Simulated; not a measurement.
Records of electronic-structure calculations.

```
Simulated STM of Au(332)
1.0
     2.88500    0.00000    0.00000
     0.00000   13.53183    0.00000
     0.00000    0.00000   25.69859
Au
21
Direct
  0.50000 0.54545 0.33076
  0.00000 0.72727 0.34768
  0.50000 0.90909 0.36461
  0.00000 0.09091 0.38153
  0.50000 0.27273 0.39845
  0.00000 0.45455 0.41538
  0.50000 0.63636 0.43230
  0.00000 0.81975 0.45440
  0.50000 0.00433 0.47162
  0.00000 0.19071 0.48849
  0.50000 0.37109 0.50812
  0.00000 0.55348 0.52165
  0.50000 0.73357 0.54172
  0.00000 0.91680 0.55972
  0.50000 0.10240 0.57346
  0.00000 0.29235 0.60133
  0.50000 0.47192 0.61528
  0.00000 0.64659 0.63401
  0.50000 0.82247 0.65081
  0.00000 0.99836 0.66757
  0.50000 0.17665 0.67654
# method: plane-wave DFT, PBE, built-in PAW; Tersoff-Hamann images (and 1 further level or step)
# program: unnamed code
# settings of one run: cutoff 420 eV, 20×6×1 k-mesh, Fermi-Dirac occupations, smearing width 0.05 eV, surface Au(332), biases (-0.1, -0.5, -1, 0.1, 0.5, 1) V, heights (3, 5) Å, PAW set soft 2
# cost: 4 runs, 40 min in all on 4 threads of Arm Neoverse V1, shared host (the runs of this entry)
# notes: The program’s warnings: xc potential rough in thin density. Windows of 0.1 eV or less hold few states of the mesh, so their images are sensitive to sampling. The in-plane cell was held at the value typed in, not relaxed. Spin-orbit coupling is left out, which matters for the bands of elements this heavy.
# work function: 5.18 eV
# filled states, sample bias -0.1 V, setpoint the mean density at 3 Å: corrugation 1.7 Å, highest over Au
# filled states, sample bias -0.1 V, setpoint the mean density at 5 Å: corrugation 1.5 Å, highest over Au
# filled states, sample bias -0.5 V, setpoint the mean density at 3 Å: corrugation 1.6 Å, highest over Au
# filled states, sample bias -0.5 V, setpoint the mean density at 5 Å: corrugation 1.3 Å, highest over Au
# filled states, sample bias -1 V, setpoint the mean density at 3 Å: corrugation 1.5 Å, highest over Au
# filled states, sample bias -1 V, setpoint the mean density at 5 Å: corrugation 1.3 Å, highest over Au
# empty states, sample bias +0.1 V, setpoint the mean density at 3 Å: corrugation 1.4 Å, highest over Au
# empty states, sample bias +0.1 V, setpoint the mean density at 5 Å: corrugation 1.2 Å, highest 1.0 Å off the nearest upper atom (Au)
# empty states, sample bias +0.5 V, setpoint the mean density at 3 Å: corrugation 1.6 Å, highest over Au
# empty states, sample bias +0.5 V, setpoint the mean density at 5 Å: corrugation 1.3 Å, highest over Au
# empty states, sample bias +1 V, setpoint the mean density at 3 Å: corrugation 1.7 Å, highest over Au
# empty states, sample bias +1 V, setpoint the mean density at 5 Å: corrugation 1.4 Å, highest over Au
```

[Logs are printed without paths, hosts, clocks, repeated set-up lines and the standing remarks that a program may print on its own settings, such as how far it seeks lower states.]

[Hosts, paths, dates, database ids (printed as entryN), source tags and the programs' standing remarks are cut or masked in the printed files.]
